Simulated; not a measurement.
# A thicker film of SrGeO3 (001), SrO faces from two thinner ones

In a field along its normal an insulating film takes a dipole p. Written as a length, p/(ε₀AE), it should grow by 1 − 1/ε for each ångström added.

**Method.** Plane waves with PAW datasets (the program's set soft_2), PBE; perovskite films relaxed at a bulk in-plane lattice constant near the measured one, then held in weak fields of both signs with a dipole correction (A is the cell's area, E the outer field).

```tsv
run	distance between the outer atoms (Å)	p/(ε₀AE) (Å)
2 units	7.784	8.415
3 units	11.682	11.542
5 units	19.472	?
```

**Question.** What value belongs in the row marked “?”, and how far can the other rows tell?

Two rows fix a line: slope = (11.542 − 8.415) / (11.682 − 7.784) = 0.8022, intercept 2.1707. That slope means ε = 1/(1 − 0.8022) = 5.06. At 19.472 it gives 0.8022 × 19.472 + 2.1707 = 17.791 Å, beyond the rows fitted. Rounding of the rows alone allows about ±0.005 Å there; two rows can't show whether the line holds.

The run itself gives 17.851 Å: a miss of +0.060 Å, or 0.3 % of the value. The length is met to within 1 %, though ε is more sensitive than the length: the two thickest films give ε = 5.26.

Caveats: This is the electronic response alone. A unit is one step of the cut along the normal (a plane, a pair of planes or a cell), and the layers relax along it, away from their bulk spacing where the functional's lattice constant differs from the one held.

Wall times in the study that this comes from, which may hold more runs than are used here (PBE), all on 4 threads of Arm Neoverse V1, shared host:

| run | formula | atoms | k-mesh | cutoff | runs | wall time |
| --- | --- | --- | --- | --- | --- | --- |
| relaxation of atoms | Sr3Ge2O7 | 12 | 10×10×1 | 420 eV | 3 | 73 s to 2 min each |
| SCF | Sr3Ge2O7 | 12 | 10×10×1 | 420 eV | 2 | 27 s each |
| relaxation of atoms | Sr4Ge3O10 | 17 | 10×10×1 | 420 eV | 1 | 4.1 min |
| SCF | Sr4Ge3O10 | 17 | 10×10×1 | 420 eV | 2 | 49 to 50 s each |
| relaxation of atoms and DOS | Sr6Ge5O16 | 27 | 10×10×1 | 420 eV | 1 | 10 min |
| SCF | Sr6Ge5O16 | 27 | 10×10×1 | 420 eV | 2 | 2.1 min each |
| relaxation of atoms | Sr6Ge5O16 | 27 | 10×10×1 | 420 eV | 2 | 6.8 min each |
| SCF and bands | SrGeO3 | 5 | 8×8×8 | 420 eV | 1 | 2 s |
| align-bands (post-processing) | Sr6Ge5O16 | 27 | – | – | 1 | 4.9 s |

[Logs are printed without paths, hosts, clocks, repeated set-up lines and the standing remarks that a program may print on its own settings, such as how far it seeks lower states.]
